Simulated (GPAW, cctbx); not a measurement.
## TiFe: deformation density and structure factors from DFT

Question: by how much does bonding change the X-ray structure factors of TiFe, how firmly does DFT give the change, and what does a routine refinement make of it?

The structure was built from the caesium chloride structure type, with a starting volume within about 10 % of a database entry's, and then relaxed; it need not be the stable form. All numbers below are calculated.

**1. Relax the structure**

The density hangs on the geometry, so cell and atoms are relaxed first, with the symmetry held. The cutoff is set higher than for the density because stress converges slowly with plane waves.

Settings: GPAW 26.7.0, PBE, 570 eV, 6×6×6 k-points, Fermi–Dirac width 0.1 eV, spin-polarised, BFGS to 0.03 eV/Å.

```text
cell
1.0
     2.964730434    0.000000000    0.000000000
     0.000000000    2.964730434    0.000000000
     0.000000000    0.000000000    2.964730434
Ti Fe
1 1
Direct
0.000000000 0.000000000 0.000000000
0.500000000 0.500000000 0.500000000
```

```console
$ OMP_NUM_THREADS=1 mpirun -n 4 gpaw python run.py > gpaw.log
```

```text
BFGS:    0      -16.520137        0.069007
BFGS:    1      -16.520228        0.046822
BFGS:    2      -16.520128        0.001334
cell  2.9602 2.9602 2.9602  90.00 90.00 90.00
volume 25.939 A^3, largest force 0.000 eV/A, largest stress 0.02 GPa
```

After 2 steps the volume has changed by -0.5 % and the energy by 0.000 eV; the largest stress left is 0.02 GPa. It took 33 s on 4 cores of Arm Neoverse N1 (shared host), peak memory 0.71 GiB.

Relaxed structure: Pm-3m (no. 221), a = 2.9602 Å, b = 2.9602 Å, c = 2.9602 Å, α = 90.00°, β = 90.00°, γ = 90.00°.

```
atom  mult.    x    y    z
 Fe1      1  1/2  1/2  1/2
 Ti1      1    0    0    0
```

**2. The all-electron density**

X-rays see the whole electron density, so the PAW density is rebuilt with its core regions. Subtracting spherical free atoms from the same code cancels the cores and leaves the deformation density Δρ, the part due to bonding.

Settings: PBE, 450 eV, 8×8×8 k-points, Fermi–Dirac width 0.1 eV, spin-polarised; primitive cell of 2 atoms.

```console
$ OMP_NUM_THREADS=1 mpirun -n 4 gpaw python run.py > gpaw.log
```

```text
|iter:   1|       0s |  -16.390620 | +0.18 |       |  +3.0077|
|iter:   2|       1s |  -16.140380 | -1.91 | -0.73 |  +2.9018|
|iter:   3|       1s |  -16.064808 | -1.49 | -0.82 |  +2.3782|
...
|iter:  15|       9s |  -16.462448c| -5.56 | -3.92 |  +0.0011|
|iter:  16|      10s |  -16.462449c| -6.62 | -4.40c|  -0.0004|
|iter:  17|      10s |  -16.462448c| -7.78c| -4.71c|  -0.0002|
```

```text
grid (30, 30, 30)  electrons 48.000  moved by bonding 0.558 e
deformation density beyond 0.5 A of the nuclei: max 0.489, min -0.604 e/A^3
atom        x       y       z   Voronoi charge  moment
Fe1    0.5000  0.5000  0.5000     -0.193      -0.00
Ti2    0.0000  0.0000  0.0000      0.193       0.00
mean inner potential of superposed free atoms 27.984 V
total magnetic moment -0.000 muB
```

Deformation density in a plane through the shortest contact of the Fe atom at the origin, in 0.01 e/Å³ (clipped at ±99); x from -1.6 to 4.2 Å, y from 2.4 down to -2.4 Å:

```text
  .  51   7   2  -1   1   .   .  -1   0   3  11   .   .   .  14
  . -22   1   2  -1  -5   . -17  -8  -1   2   4  17   . -50  -1
  0  -5   1   3   1  -1  -3  -7  -5  -1   2   3   6   5  -6  -1
  2   2   3   2   2   2   1   0  -1  -1  -1   1   2   2   2   3
  1   3   0  -6   1   8   3   2   0  -4  -7  -4  -2   0   3   2
 -1   2   1 -31   .  28   4   3   0  -6 -16   .  -4  -2   2   2
 -1   3   9   .   .   .  17   4   1  -2   .   .   2  -2   2   6
 -1   2   4  14   . -65  -2   2   1  -4  -1   . -13  -4   1   3
 -1   2   2   6   6  -7  -1   3   2   0  -2  -5  -7  -2   1   2
 -1   0   1   2   2   2   3   3   2   2   2   0  -1  -1  -1   0
 -3  -7  -4  -2   0   3   2  -3  -5   8   5   2   1  -2  -6  -6
 -5 -15   .  -3  -3   1   2  -7 -74   .   8   3   2  -3 -11   .
 -3   .   .   .  -3   1   5  26   .   .  43   7   2  -2   2   .
```

Atoms in or within 0.15 Å of the plane: Fe (3.4, 2.4), Fe (1.7, -2.4), Fe (0.0, 0.0), Ti (2.6, 0.0), Ti (0.8, 2.4), Ti (-0.8, -2.4) Å. Dots mark points within about 0.45 Å of a nucleus; large values next to them are atomic features.

Fe gains most (-0.19 e) and Ti loses most (+0.19 e), as electronegativity suggests. Along the shortest contact from the Fe atom at the map's origin, Fe–Ti at 2.56 Å, Δρ is +0.02 e/Å³ at the midpoint; the highest value on the line, +0.50, lies at the edge of the range, 0.5 Å from Fe, and is an atomic rather than a bond feature: little piles up between the atoms. At the midpoints of other shortest contacts it is +0.03 (Fe–Fe, 2.96 Å) and -0.01 (Ti–Ti, 2.96 Å) e/Å³. Point values carry grid noise of about 0.01 e/Å³. The moments given at the start die out. The run needed 17 iterations, 18 s.

**3. From the density to structure factors**

The Fourier components of Δρ, added to those of the free atoms, give the static X-ray structure factors; the Mott–Bethe relation turns them into the Fourier components V of the potential that fast electrons feel.

```text
static structure factors of the conventional cell: F in electrons, V (Mott-Bethe) in volts
   h  k  l      d  |F| table  |F| free   |F| DFT   change   |V| free  |V| DFT  change %
   0  1  0  2.9602     4.123     4.121     4.296    0.175     0.187    0.458    145.1
   0  1  1  2.0932    33.619    33.468    33.306   -0.161    11.251   11.376      1.1
   1  1  1  1.7091     3.583     3.514     3.499   -0.015     0.251    0.259      3.1
   0  2  0  1.4801    27.828    27.769    27.617   -0.152     7.831    7.890      0.8
   0  2  1  1.3238     3.119     3.075     3.037   -0.039     0.286    0.298      4.2
   1  2  1  1.2085    24.068    24.072    24.095    0.023     6.175    6.169     -0.1
   0  2  2  1.0466    21.445    21.479    21.499    0.020     5.133    5.129     -0.1
   1  2  2  0.9867     2.323     2.309     2.332    0.023     0.291    0.287     -1.4
   0  3  0  0.9867     2.323     2.309     2.183   -0.127     0.291    0.313      7.5
   0  3  1  0.9361    19.544    19.590    19.470   -0.120     4.399    4.418      0.4
```

The largest X-ray change is +0.17 e on 010, 4.2 % of |F|. For electrons V goes as (Z − F)/g², so a change of F counts against Z − F, which is small at low angle and wherever the atoms' terms cancel: |V| of 010 moves by +145.1 % (0.19 to 0.46 V) against +4.2 % in |F|. The last three rows still change by up to 0.13 e, so the effect has not died out in this range. The tabulated Hartree–Fock atoms differ from the free DFT atoms by up to 0.15 e, so the choice of reference atom matters too.

**4. The functional ladder**

The same geometry is run with other functionals, to see whether the bonding signal is larger than the spread between approximations. Free atoms are LDA for LDA and PBE otherwise. Any other changed setting is in the row's label.

```
                    run  ΔF 010 (e)  ΔF 011 (e)  ΔF 020 (e)  q(Fe) (e)  moved (e)   time
                    PBE      +0.175      -0.161      -0.152     -0.193      0.558   18 s
                    LDA      +0.176      -0.149      -0.157     -0.193      0.519   15 s
                 revPBE      +0.177      -0.160      -0.147     -0.195      0.565   17 s
             PBE 300 eV      +0.174      -0.171      -0.155     -0.193      0.572   13 s
             PBE 650 eV      +0.175      -0.161      -0.152     -0.193      0.556   27 s
              PBE 3×3×3      +0.196      -0.164      -0.158     -0.216      0.566  9.5 s
PBE width 1.2 (unsound)      +0.076      -0.071      -0.041     -0.091      0.197   15 s
```

At the base's settings ΔF(010) spans +0.175 to +0.177 e, a spread of 1 % of the PBE value; over the three listed reflections the spread is at most 7 %, so sign and size hold across the functionals. r2SCAN gave no result (not converged). The run marked unsound (smearing far too wide) misses ΔF(010) by 0.099 e. Times are from shared hosts.

**5. What a spherical-atom refinement makes of it**

Routine crystallography fits spherical atoms. To see the bias, intensities are simulated from tabulated atoms plus the DFT change ΔF, so that bonding alone can misfit (894 reflections of the full sphere, merged to the counts below, to 0.5 Å, 1.5 % proportional noise plus counting noise, assumed isotropic U as listed, Δρ smeared by the mean U) and refined with cctbx over different ranges.

```csv
range,data,R1,GooF,U Fe1 (true 0.0059),U Ti1 (true 0.0063),largest shift (Å),"Δρ max, min (e/Å³)"
all data,39,0.0063,2.45,0.0059,0.0062,0.0000,"0.30, -0.46"
"low resolution, d > 0.84",12,0.0060,2.59,0.0061,0.0064,0.0000,"0.11, -0.12"
"high order, d < 0.75",25,0.0072,2.47,0.0057,0.0061,0.0000,"0.19, -0.38"
"occupancies free, d > 0.7",17,0.0061,2.88,0.0060,0.0061,0.0000,"0.15, -0.26"
```

With all data GooF is 2.45, so the misfit of spherical atoms stands above the noise; the top residual peak lies 0.55 Å from Fe and 2.02 Å from Ti. No U is off by more than 3 s.u. at low resolution. Symmetry fixes every coordinate, so the shifts are zero by construction. With Fe1 held at 1 and the scale free, the other occupancies refine to Ti1 0.996(0.003), within three s.u. of full.

**6. Answer**

Bonding moves 0.56 e in the primitive cell of TiFe and changes the structure factors of the conventional cell in the table above by at most 0.17 e (010, 4.2 %), and among reflections above 2 % of the strongest by up to 5.5 % (030). The shortest bond, Fe–Ti, has Δρ = +0.02 e/Å³ at its midpoint. At the base's settings ΔF(010) spans +0.175 to +0.177 e, a spread of 1 % of the PBE value; over the three listed reflections the spread is at most 7 %, so sign and size hold across the functionals. With all data GooF is 2.45, so the misfit of spherical atoms stands above the noise. Limits: static density, frozen cores, no spin–orbit coupling.

[Outputs are excerpts: Python notices, other lines and further rows are left out; steps that failed or that the build refused (PBEsol, TPSS) are not shown.]

[Logs are printed without paths, hosts, clocks, repeated set-up lines and the standing remarks that a program may print on its own settings, such as how far it seeks lower states.]
